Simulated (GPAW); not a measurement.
# CN in line between two Al chains: current against bias, fitted and tested on a withheld row

System: CN in line between two Al chains, 14 Al, 1 C and 1 N in the cell. Cell as run: a = 9.000, b = 9.000, c = 35.867 Å, angles 90.0, 90.0, 90.0°, 16 atoms. From the study “CN in line between two Al chains: relaxation, then transmission at several levels”.

Method: GPAW LCAO, PAW setups; relaxation of the junction within the symmetry of its start, lead ends held; GPAW LCAO, PAW setups; Landauer transmission from Green's functions with principal layers (ASE), zero bias (GPAW 26.7.0). Settings shared by all rows: DZP basis, PBE, grid spacing 0.18 Å, smearing width 0.1 eV, energies (-2, 2, 0.025) eV, broadening 0.0001 eV, 1×1×2 SCF mesh, 12 k-points along the leads, period 9.6 Å, temperature 300 K. The leads kept an estimated spacing and the cell its length, so the junction may be under some tension or compression. The geometry comes from the orbital basis, which tends to overbind, and kept the symmetry of the start, so a structure of lower symmetry may lie lower. The run had no spin polarisation, so a magnetic state, which chains and small molecules with open shells often have, wasn't tested. The currents use the zero-bias T(E) throughout, which holds only while the bias is small against the distance to the nearest feature.

Current through one cell, from the zero-bias transmission. not self-consistent under bias; the bias window is split evenly.

Results; the value marked ? is withheld:

```tsv
bias (V)	current (μA)
0.1	15.1
0.2	30.2
0.5	75.4
1	131.6
1.5	?
2	204.3
```

Q: Choose a law, fit it, and give the withheld current (bias = 1.5 V).

**Law.** With a transmission fixed at zero bias and a window split evenly, the current is odd in the bias: the first term is the conductance and the next ones follow the change of the transmission across the window. In symbols, I = c1 V + c3 V³ + c5 V⁵, with current in μA.

**Fit.** Least squares on 5 rows gives c1 = 156.467, c3 = -28.515 and c5 = 3.7338.

```tsv
bias (V)	computed	fit	computed − fit
0.1	15.1	15.62	-0.52
0.2	30.2	31.07	-0.87
0.5	75.4	74.79	0.61
1	131.6	131.69	-0.09
2	204.3	204.30	0.00
```

In this fit the linear term is a conductance of 2.02 G₀ (G₀ = 77.48 μS).

**Prediction.** At bias = 1.5 V the law predicts 166.82 μA. The computed value is 167.3 μA, 0.48 above the prediction (0.3 % of it). The row lies between fitted rows, so this is an interpolation. The miss is about equal to the rms residual of the fit, 0.53.

Measured cost: 2.3 min on 1 thread of Arm Neoverse V1, shared host (GPAW, transmission, PBE, LCAO, Al14CN, 16 atoms, k-mesh 1×1×2, basis dzp, transverse mesh 1×1).

[Logs are printed without paths, hosts, clocks, repeated set-up lines and the standing remarks that a program may print on its own settings, such as how far it seeks lower states.]

[Hosts, paths, dates, database ids (printed as entryN), source tags and the programs' standing remarks are cut or masked in the printed files.]
